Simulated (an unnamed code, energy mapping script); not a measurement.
## VN in a distorted rock-salt structure: exchange couplings from total energies

How strongly do the moments of VN in a distorted rock-salt structure couple under LDA+U (0.64 eV)? The plan is to run several orders and fit a Heisenberg model.

Method: LDA with U = 0.64 eV on V d, ortho-atomic projectors; plane waves, U on orthogonalised atomic orbitals unless named otherwise, collinear spin, no spin–orbit coupling, in the unnamed code.

## (1) The starting structure

The structure is trigonal, space group R-3m (No. 166). The conventional cell has a = 2.971 Å, b = 2.971 Å, c = 7.439 Å, α = 90.00°, β = 90.00°, γ = 120.00°. V has 6 N at 2.12 Å nearest. Nearest to N lie 6 V at 2.12 Å. rocksalt prototype, lattice guessed from radii. Farther neighbours and most contacts between anions are not listed.

This cell was built for the study (rocksalt prototype, lattice guessed from radii), not taken from an experiment; the compound need not form in this structure.

The cell was relaxed beforehand in the unnamed code under PBEsol with U = 3.2 eV on V d, ortho-atomic projectors, from parallel moments.

The U corrects the self-interaction that lets semilocal functionals spread d and f electrons too far. Its value here is typed, not computed.

## (2) Probe run

One run in the crystal's own cell, under LDA with U = 2.56 eV on V d, ortho-atomic projectors, shows which elements keep a moment. Transition or f elements with 0.3 μB or more enter the spin model; moments induced on other atoms do not.

input.yaml reads:

```yaml
crystal:
  lattice:
    - [0.031042411, 2.132071421, 2.132071421]
    - [2.132071421, 0.031042411, 2.132071421]
    - [2.132071421, 2.132071421, 0.031042411]
  atoms:
    - { symbol: V, position: [0.0, 0.0, 0.0], spin: 2.0 }
    - { symbol: "N", position: [0.5, 0.5, 0.5] }
magnetization:
  spin_polarized: true
kpoints:
  mp_grid: { grid: [10, 10, 10] }
hamiltonian:
  xc: lda
  hubbard:
    sites: [{ species: V, l: d, u_eff: 2.56 }]
    projectors: ortho-atomic
scf:
  occupations: { method: fermi_dirac, width: 0.05 }
output:
  eigenvalues: true
```

The run is started by

```
> dft run input.yaml --threads 4 --pin off --max-ram 8192MiB --backend cpu --events-out ev --progress --plain --runs-dir out
```

Numbers of over 12 decimals in the logs are rounded to 6 here.

The program printed:

```text
Engine: dft, aarch64-unknown-linux-gnu
Pseudopotentials: kind: paw
Pseudopotential: V, paw, valence charge 13, recommended cutoff 420 eV (normal), V.paw
Pseudopotential: N, paw, valence charge 5, recommended cutoff 420 eV (normal), N.paw
Functional definition: SPW92
  exchange = slater_x
  correlation = pw_c
Crystal: 2 atoms, lattice volume = 18.960 Å³
Basis set: ecut = 420 eV, 345 PW (Γ)
Bands: 14, of which v1, the nominal top of the filled ones, is band 9 counted from 1 (8 counted from 0)
Symmetry: 12 space group operations
Space group: R-3m (ITA 166), of the structure as read, at distance tolerance 2.7e-5 Å
Magnetic group: BNS 166.97 (UNI 1327), of the structure as read, at distance tolerance 2.7e-5 Å
k-points: 116 of 1000
Non-local potential: V, projectors of the file, l = 0: 3, l = 1: 2, l = 2: 3, l = 3: 1
Non-local potential: N, projectors of the file, l = 0: 2, l = 1: 2, l = 2: 1
PAW form: soft (Blöchl's): semilocal exchange-correlation on the pseudo side does not see the compensation charge
PAW frozen core: V, regenerated for the run's functional, and the local potential with it (the file was generated under x = pbe(κ = 0.804, μ = 0.219515), c = pbe(β = 0.066725))
PAW frozen core: N, regenerated for the run's functional, and the local potential with it (the file was generated under x = pbe(κ = 0.804, μ = 0.219515), c = pbe(β = 0.066725))
PAW one-centre angular grid: V, 590 points (default); XC on 64 Gauss nodes
PAW one-centre angular grid: N, 110 points (default); XC on 64 Gauss nodes
Initial density: superposition of atomic densities (chi_scale 0.1, normalization cell, long waves kept (reshape's long-wave potential 0.00 eV rms))
Starting moments: Σ|m| = 2 μB on 1 of 2 sites
Initial wavefunctions: pseudopotential atomic-orbital guess
Functional: x = slater, c = lda
SCF iter   1: F=—  HF=-3233.512630 eV  |F-HF|=—  |Δ(HF+E_count)|=         —  Δρ=4.82e-2 (↑4.82e-2 ↓4.15e-2)  dr2=6.75e-1  dr2_m=2.13e-1  M=1.634 μB ∫|m|=1.808 μB  β_m=0.30  ethr=3.10e-3  ⟨swp⟩=3.8  Hψ=14091  notcnv=0
preconditioner: auto → none  [metal: Δε(μ)=0.017 eV  Ē_g=10.296 eV  σ=0.050 eV  W_gap=0.08  n_scr=8 (ndim 8)  ℏωp=27.0 eV  f_vac=0.000  D(μ)=2.00/eV (n_scr^D=26)  sad-step TF]
SCF iter   2: F=—  HF=-3233.546450 eV  |F-HF|=—  |Δ(HF+E_count)|=   3.38e-2  Δρ=2.83e-2 (↑2.56e-2 ↓2.83e-2)  dr2=1.04e-1  dr2_m=8.92e-2  M=1.658 μB ∫|m|=1.874 μB  β_m=0.30  ethr=3.10e-3  ⟨swp⟩=2.0  Hψ=6036  notcnv=0  defer=95
SCF iter   3: F=—  HF=-3233.614135 eV  |F-HF|=—  |Δ(HF+E_count)|=   6.77e-2  Δρ=1.91e-2 (↑1.91e-2 ↓1.90e-2)  dr2=2.87e-2  dr2_m=4.81e-2  M=1.662 μB ∫|m|=1.883 μB  β_m=0.30  ethr=5.78e-4  ⟨swp⟩=1.5  Hψ=3507  notcnv=0  defer=105
[...]
SCF iter  10: F=—  HF=-3233.723140 eV  |F-HF|=—  |Δ(HF+E_count)|=   1.92e-3  Δρ=1.79e-3 (↑1.79e-3 ↓8.06e-4)  dr2=4.44e-4  dr2_m=5.47e-5  M=1.718 μB ∫|m|=1.931 μB  β_m=1.00  ethr=3.57e-7  ⟨swp⟩=1.2  Hψ=3382  notcnv=0  defer=105
[...]
spin-set hold released at iteration 11 (site moments contracting): the magnetisation degrees of freedom join the quasi-Newton model from the next iteration; the mixer history was flushed
[...]
SCF 1 converged in 75 iterations: F = -3233.744060 eV  dr2 = 1.84e-8
[...]
Starting moments: Σ|m| = 2 μB on 1 of 2 sites; this step starts from the density that it was given
[...]
SCF 2 converged in 5 iterations: F = -3233.744060 eV  dr2 = 9.12e-10
an SCF from another whole filling of 1 corrected shell (2 electrons), with the run's symmetry operations kept, reached no lower state that the run goes on to. This is no proof of a minimum. Whole fillings of corrected shells: 1 of 1 tried, 0 with no close
Symmetry: 4 space group operations
k-points: 282 of 1000
[...]
an SCF along what the orbitals of the run's state read of its open shells (or to have them read: on a GPU, or by another smearing), with 8 of the crystal's symmetry operations given up (282 k-points in place of 116), reached no lower state that the run goes on to. This is no proof of a minimum
SCF converged after 75 iterations
Magnetization: 1.7295 μB (9.8648 up, 8.1352 down)
Absolute magnetization: 1.8605 μB (∫|ρ↑−ρ↓|, with the PAW one-centre terms)
Spin contamination: 0.0349 ħ² per cell (⟨S²⟩ above its minimum at these occupations)
Per-site moments (μB) at R_I (Å): [(1.432224, 0.873124), (-0.060888, 0.873124)]
Free energy (F): -3233.744060 eV
Harris-Foulkes:  -3233.744060 eV  (|F-HF|=1.63e-8)
Internal energy: -3233.730854 eV  (E = F + TS)
E sigma→0 (E₀):  -3233.737457 eV
Entropy (-TS):   -0.013206 eV (-6.603 meV/atom)
Fermi energy:    16.191689 eV
--- Per-component energies (eV) ---
  E_band       = -128.901003
  E_kinetic    = 465.189371
  E_local      = -1030.140643  (includes V_loc(G=0)·N_el)
  E_nonlocal   = 6.248250
  E_hartree    = 444.417274
  E_xc         = -188.504984
  E_vxc        = -240.521282  (∫ρ·V_xc dr)
  E_hubbard    = 2.122772  (on-site DFT+U / exact-exchange correction)
  E_vhub       = -0.394141  (the Hubbard potential's part of the band-sum identity)
  E_paw        = -1179.599149  (= ΣΔE_a)
  E_vpaw       = -218.120995  (= ΣTr[D̂ρ^β])
  E_aug_tail   = 0.000302  (compensation charges beyond the density's cutoff)
  E_ewald      = -1753.890242
  E_core_change = 0.426194  (= ΣΔE_core)
  E_smearing   = -0.013206  (= −TS)
  E_closure    = 0.000000  (closes the sum)
  Σ components = -3233.744060   (vs F -3233.744060, Δ=0.00e0)
--- Band table (eV; the first three rows and the last of 232) ---
  k-point 0 ↑: bands = [... 5 lower, 13.6758, 13.6758, 14.5168, 14.6843, 14.6843, 14.7793, 16.0304, 16.0304, ... 1 higher]
  k-point 1 ↑: bands = [... 5 lower, 12.8780, 13.3025, 13.6068, 14.4099, 14.7206, 15.2086, 16.9435, 16.9689, ... 1 higher]
  k-point 2 ↑: bands = [... 5 lower, 11.3049, 12.3616, 12.4852, 14.6721, 15.0248, 15.6687, 18.3498, 18.4172, ... 1 higher]
  k-point 115 ↓: bands = [... 5 lower, 8.6185, 11.6483, 11.6483, 18.9048, 19.0056, 19.0056, 21.9510, 21.9510, ... 1 higher]
Occupation matrices written to <dir>
```

Run time: 26 s. Hardware: 4 threads of Arm Neoverse V1, shared host; peak memory 0.74 GiB; 96 s of CPU time.

Spin moment in the sphere by atom:

| atom | spin moment in the sphere (μB) |
| --- | --- |
| V1 | 1.43 |
| N2 | -0.06 |

The run ends ferromagnetic; V carries the moments.

## (3) One set of occupation matrices for all orders

A corrected shell can settle in several orbital fillings. One parallel run, with an occupation width a fifth wider than the orders use, therefore is to supply the occupation matrices. All orders start from them.

input.yaml, the sections that differ from step 2:

```yaml
kpoints:
  mp_grid: { grid: [16, 16, 16] }
hamiltonian:
  xc: lda
  hubbard:
    sites: [{ species: V, l: d, u_eff: 0.64 }]
    projectors: ortho-atomic
scf:
  occupations: { method: fermi_dirac, width: 0.06 }
# crystal, magnetization, output: as in step 2
```

The program printed:

```text
[...]
Crystal: 2 atoms, lattice volume = 18.960 Å³
Basis set: ecut = 420 eV, 345 PW (Γ)
Bands: 14, of which v1, the nominal top of the filled ones, is band 9 counted from 1 (8 counted from 0)
Symmetry: 12 space group operations
[...]
k-points: 417 of 4096
[...]
Starting moments: Σ|m| = 2 μB on 1 of 2 sites
[...]
SCF iter  24: F=-3235.731558 eV  HF=-3235.731558 eV  |F-HF|=2.41e-11  |Δ(HF+E_count)|=  2.36e-10  Δρ=3.77e-7 (↑2.13e-7 ↓3.77e-7)  dr2=2.75e-11  dr2_m=5.89e-12  M=-0.000 μB ∫|m|=0.000 μB  ethr=1.17e-11  ⟨swp⟩=1.0  Hψ=33692  notcnv=0
SCF 1 converged in 24 iterations: F = -3235.731558 eV  dr2 = 2.75e-11
[...]
WARN: the starting moments were not kept: the SCF closed with an absolute magnetisation of 9.4e-6 μB, where they sum to 2 μB in size (1 site). That is at most 0.1 of that sum. Measured as dr2_m measures the in/out step, that magnetisation stands 7.2e-11 eV from none, at or under the dr2_threshold of 1.0e-7 eV: it is no larger than a step whose dr2_m would equal this threshold. The system may hold no moment; this SCF  [...]
SCF converged after 24 iterations
Magnetization: -0.0000 μB (9.0000 up, 9.0000 down)
Absolute magnetization: 0.0000 μB (∫|ρ↑−ρ↓|, with the PAW one-centre terms)
[...]
Per-site moments (μB) at R_I (Å): [(-7.404932372111587e-6, 0.873124), (-4.937880703666628e-7, 0.873124)]
Free energy (F): -3235.731558 eV
[...]
Internal energy: -3235.709120 eV  (E = F + TS)
E sigma→0 (E₀):  -3235.720339 eV
Entropy (-TS):   -0.022438 eV (-11.219 meV/atom)
Fermi energy:    16.442593 eV
[...]
--- Band table (eV; the first three rows and the last of 834) ---
  k-point 0 ↑: bands = [... 5 lower, 14.3166, 14.4826, 14.4826, 14.9538, 15.1372, 15.1372, 16.0516, 16.0516, ... 1 higher]
  k-point 1 ↑: bands = [... 5 lower, 13.8768, 13.9410, 14.0543, 15.1004, 15.2443, 15.4449, 16.4600, 16.4792, ... 1 higher]
  k-point 2 ↑: bands = [... 5 lower, 12.9612, 13.1906, 13.3455, 15.3090, 15.4386, 15.8065, 17.2793, 17.3019, ... 1 higher]
  k-point 416 ↓: bands = [... 5 lower, 8.1492, 11.0137, 11.0137, 16.9086, 16.9086, 17.6379, 20.9025, 20.9025, ... 1 higher]
Occupation matrices written to <dir>
```

The job ended after 9.3 s (4 threads; peak memory 0.5 GiB).

Numbers from this step:

```yaml
final_state: non-magnetic
electrons_in_the_corrected_shells: 3.723 e
largest_moment: 0 μB
```

## (4) Order 1: parallel, cell A of 4 atoms

Each cell gets its own parallel run on the same mesh, so that most of the mesh error cancels in the differences.

input.yaml reads:

```yaml
crystal:
  lattice:
    - [0.0, -2.10102901, 2.10102901]
    - [0.031042411, 2.132071421, 2.132071421]
    - [-4.233100431, -0.031042411, -0.031042411]
  atoms:
    - { symbol: V, position: [0.0, 0.0, 0.0], spin: 2.0 }
    - { symbol: V, position: [0.5, 0.5, 0.5], spin: 2.0 }
    - { symbol: "N", position: [0.0, 0.0, 0.5] }
    - { symbol: "N", position: [0.5, 0.5, 0.0] }
magnetization:
  spin_polarized: true
kpoints:
  mp_grid: { grid: [13, 13, 9] }
hamiltonian:
  xc: lda
  hubbard:
    sites:
      - { species: V, l: d, u_eff: 0.64 }
      - { site: 0, l: d, u_eff: 0.64, starting_ns: [{ spin: up, occupation_matrix: v1_major }, { spin: down, occupation_matrix: v1_minor }] }
      - { site: 1, l: d, u_eff: 0.64, starting_ns: [{ spin: up, occupation_matrix: v1_major }, { spin: down, occupation_matrix: v1_minor }] }
    projectors: ortho-atomic
    occupation_matrices:
      v1_major:
        matrix:
          - [0.311, 0.001, 0.001, 0.0, 0.002]
          - [0.001, 0.413, -0.001, 0.001, 0.001]
          - [0.001, -0.001, 0.413, -0.001, 0.001]
          - [0.0, 0.001, -0.001, 0.311, 0.0]
          - [0.002, 0.001, 0.001, 0.0, 0.413]
      v1_minor:
        matrix:
          - [0.311, 0.001, 0.001, 0.0, 0.002]
          - [0.001, 0.413, -0.001, 0.001, 0.001]
          - [0.001, -0.001, 0.413, -0.001, 0.001]
          - [0.0, 0.001, -0.001, 0.311, 0.0]
          - [0.002, 0.001, 0.001, 0.0, 0.413]
scf:
  occupations: { method: fermi_dirac, width: 0.05 }
output:
  eigenvalues: true
  write_density: true
  write_potential: true
  elf: true
  volumetric_format: npy
```

The program printed:

```text
Warning: crystal.symmetry: narrowed to the stabiliser of the occupation matrices — unitary ops 8 → 4; lowered by the specified shells (site 0, l: d), (site 1, l: d); largest admitted image defect 2.2e-16, smallest excluded 7.3e-4 — at a rounding scale rather than a splitting's, so precision (not physics) most likely lowered the group: (i) a fixed point transcribed at too few decimals — re-emit the block at full precision (to 7 decimals or more, rounded to nearest) from a symmetrised source (a converged report's `n_mat` / `n_mat_spinor`) (of a frozen-density pass: in the run whose state it reads); [rest of the remark cut]
[...]
Crystal: 4 atoms, lattice volume = 37.921 Å³
Basis set: ecut = 420 eV, 715 PW (Γ)
Bands: 24, of which v1, the nominal top of the filled ones, is band 18 counted from 1 (17 counted from 0)
Symmetry: 4 space group operations
k-points: 761 of 1521
[...]
Starting moments: Σ|m| = 4 μB on 2 of 4 sites
[...]
SCF iter   1: F=—  HF=-6470.975966 eV  |F-HF|=—  |Δ(HF+E_count)|=         —  Δρ=8.10e-2 (↑8.10e-2 ↓5.95e-2)  dr2=9.81e-1  dr2_m=1.54e0  M=2.212 μB ∫|m|=2.382 μB  β_m=0.30  ethr=2.72e-3  ⟨swp⟩=1.0  Hψ=175791  notcnv=0
[...]
spin=Collinear: Kerker preconditioning applied to the charge; magnetization (m = ρ↑ − ρ↓) channel mixes plain (no charge-response kernel on spin).
SCF iter   2: F=—  HF=-6471.051919 eV  |F-HF|=—  |Δ(HF+E_count)|=   7.60e-2  Δρ=5.24e-2 (↑5.24e-2 ↓5.00e-2)  dr2=1.58e-1  dr2_m=8.49e-1  M=2.098 μB ∫|m|=2.289 μB  β_m=0.30  ethr=2.72e-3  ⟨swp⟩=2.1  Hψ=54030  notcnv=0
[...]
SCF iter  21: F=-6471.457280 eV  HF=-6471.457280 eV  |F-HF|=1.18e-11  |Δ(HF+E_count)|=  5.55e-11  Δρ=3.08e-7 (↑3.08e-7 ↓2.40e-7)  dr2=4.27e-11  dr2_m=1.55e-11  M=0.000 μB ∫|m|=0.000 μB  ethr=2.73e-12  ⟨swp⟩=1.0  Hψ=88072  notcnv=0
[...]
SCF 1 converged in 21 iterations: F = -6471.457280 eV  dr2 = 4.27e-11
[...]
SCF converged after 21 iterations
Magnetization: 0.0000 μB (18.0000 up, 18.0000 down)
Absolute magnetization: 0.0000 μB (∫|ρ↑−ρ↓|, with the PAW one-centre terms)
[...]
Per-site moments (μB) at R_I (Å): [(5.344285499899956e-6, 0.873124), (5.344285500010508e-6, 0.873124), (-2.942529390238544e-7, 0.873124), (-2.9425293898094885e-7, 0.873124)]
Free energy (F): -6471.457280 eV
[...]
Internal energy: -6471.427647 eV  (E = F + TS)
E sigma→0 (E₀):  -6471.442464 eV
Entropy (-TS):   -0.029633 eV (-7.408 meV/atom)
Fermi energy:    16.433910 eV
[...]
--- Specified on-site occupations, and those of the state reported ---
  electrons in the specified blocks: 7.4440 specified, 7.4457 found
  site 0 (l=d) ↓: largest change of an orbital's occupation 0.0016; electrons 1.8610 specified, 1.8614 found; spectral distance 0.0022
[...]
site 0 (l=d) ↑: largest change of an orbital's occupation 0.0016; electrons 1.8610 specified, 1.8614 found; spectral distance 0.0022
[...]
--- Band table (eV; the first three rows and the last of 1522) ---
  k-point 0 ↑: bands = [... 14 lower, 14.3158, 14.4816, 14.4822, 14.9525, 15.1353, 15.1371, 16.0492, 16.0520, ... 2 higher]
  k-point 1 ↑: bands = [... 14 lower, 13.6510, 14.0528, 14.1637, 14.9936, 15.4171, 15.5168, 16.0748, 16.7160, ... 2 higher]
  k-point 2 ↑: bands = [... 14 lower, 13.2511, 13.6088, 13.7374, 14.7964, 16.0221, 16.0874, 16.1750, 16.8000, ... 2 higher]
  k-point 760 ↓: bands = [... 14 lower, 11.1695, 11.4537, 15.9672, 16.3106, 16.9865, 17.0305, 17.4521, 17.5059, ... 2 higher]
Occupation matrices written to <dir>
```

It took 48 s on 4 threads; peak memory 1.4 GiB; 3 min of CPU time.

No atom keeps a moment above 0.05 μB.

The run ends non-magnetic, not as typed: a moment turned or collapsed in the SCF or in the program's search for a lower state.

ELF in the ac plane at fractional y = 0.000, with atoms of V and N within 0.2 Å of it. It is the smooth field of the valence electrons, not physical close to the nuclei.

Ten even steps from '_' (0.01) to '@' (0.81):
```
%%@@@@##--....::::....--##@@@@
@@@@@@**::............::**@@@@
####**--................--**##
----::....................::--
..............................
++====----::........::----====
@@@@%%##++--........--++##%%@@
@@@@@@@@##==::....::==##@@@@@@
##%%@@@@%%**--::::--**%%@@@@%%
..==%%@@@@**--::::--**@@@@%%==
__::##@@@@##--::::--##@@@@##::
..==%%@@@@**--::::--**@@@@%%==
##%%@@@@%%**--::::--**%%@@@@%%
@@@@@@@@##==::....::==##@@@@@@
@@@@%%##++--........--++##%%@@
++====----::........::----====
..............................
----::....................::--
####**--................--**##
@@@@@@**::............::**@@@@
%%@@@@##--....::::....--##@@@@
%%%%@@%%==....::::....==%%@@%%
```
Columns run along a (3.0 Å), rows up along c (4.2 Å). Atoms in or near the plane, at fractional coordinates: V at (0.00, 0.00), N at (0.00, 0.50).

## (5) Run 2 (parallel; cell B, 4 atoms)

The parallel order again, as the reference for this cell.

This run holds the same structure in another cell (c 4.233 → 5.146 Å, α 91.2 → 106.5°, γ 90.0 → 119.5°).

input.yaml, the sections that differ from step 4:

```yaml
crystal:
  lattice:
    - [-2.10102901, 2.10102901, 0.0]
    - [-0.031042411, -2.132071421, -2.132071421]
    - [-2.10102901, -2.10102901, 4.20205802]
  atoms:
    - { symbol: V, position: [0.0, 0.0, 0.0], spin: 2.0 }
    - { symbol: V, position: [0.5, 0.0, 0.5], spin: 2.0 }
    - { symbol: "N", position: [0.25, 0.5, 0.75] }
    - { symbol: "N", position: [0.75, 0.5, 0.25] }
kpoints:
  mp_grid: { grid: [16, 16, 8] }
output:
  eigenvalues: true
# magnetization, hamiltonian, scf: as in step 4
```

The program printed:

```text
[...]
Crystal: 4 atoms, lattice volume = 37.921 Å³
Basis set: ecut = 420 eV, 721 PW (Γ)
Bands: 24, of which v1, the nominal top of the filled ones, is band 18 counted from 1 (17 counted from 0)
Symmetry: 8 space group operations
[...]
k-points: 554 of 2048
[...]
Starting moments: Σ|m| = 4 μB on 2 of 4 sites
[...]
SCF iter  22: F=-6471.455942 eV  HF=-6471.455942 eV  |F-HF|=1.27e-11  |Δ(HF+E_count)|=  1.19e-10  Δρ=1.12e-7 (↑1.12e-7 ↓1.06e-7)  dr2=1.59e-11  dr2_m=2.68e-13  M=0.000 μB ∫|m|=0.000 μB  ethr=1.00e-12  ⟨swp⟩=1.0  Hψ=67142  notcnv=0
[...]
SCF 1 converged in 22 iterations: F = -6471.455942 eV  dr2 = 1.59e-11
[...]
SCF converged after 22 iterations
Magnetization: 0.0000 μB (18.0000 up, 18.0000 down)
Absolute magnetization: 0.0000 μB (∫|ρ↑−ρ↓|, with the PAW one-centre terms)
[...]
Per-site moments (μB) at R_I (Å): [(-2.2544143123897742e-8, 0.873124), (-2.2544143123897742e-8, 0.873124), (5.825025637009606e-8, 0.873124), (5.825025637009606e-8, 0.873124)]
Free energy (F): -6471.455942 eV
[...]
Internal energy: -6471.424668 eV  (E = F + TS)
E sigma→0 (E₀):  -6471.440305 eV
Entropy (-TS):   -0.031274 eV (-7.819 meV/atom)
Fermi energy:    16.439430 eV
[...]
--- Specified on-site occupations, and those of the state reported ---
  electrons in the specified blocks: 7.4440 specified, 7.4456 found
[...]
--- Band table (eV; the first three rows and the last of 1108) ---
  k-point 0 ↑: bands = [... 14 lower, 14.4829, 14.4831, 14.9526, 15.1358, 15.1362, 16.0500, 16.0504, 16.8844, ... 2 higher]
  k-point 1 ↑: bands = [... 14 lower, 13.9410, 14.0544, 15.0992, 15.2430, 15.4441, 16.4587, 16.4782, 16.8046, ... 2 higher]
  k-point 2 ↑: bands = [... 14 lower, 13.1904, 13.3455, 15.3078, 15.4373, 15.8058, 16.5841, 16.7333, 17.2425, ... 2 higher]
  k-point 553 ↓: bands = [... 14 lower, 11.7975, 11.7975, 15.3720, 15.3720, 17.2601, 17.2601, 17.6608, 17.6608, ... 2 higher]
Occupation matrices written to <dir>
```

Run time: 36 s. Hardware: 4 threads; peak memory 1.1 GiB; 2.3 min of CPU time.

No atom keeps a moment above 0.05 μB.

The run ends non-magnetic, not as typed: a moment turned or collapsed in the SCF or in the program's search for a lower state.

(Continued in part 2 of 2.)

[Logs and program files are shortened in this print: banners, set-up blocks, solver, clock and traceback lines can be left out without a mark of their own.]

[Logs are printed without paths, hosts, clocks, repeated set-up lines and the standing remarks that a program may print on its own settings, such as how far it seeks lower states.]

[Hosts, paths, dates, database ids (printed as entryN), source tags and the programs' standing remarks are cut or masked in the printed files.]

[Where a cell is said to come from a database of computed structures, the database is the Materials Project.]
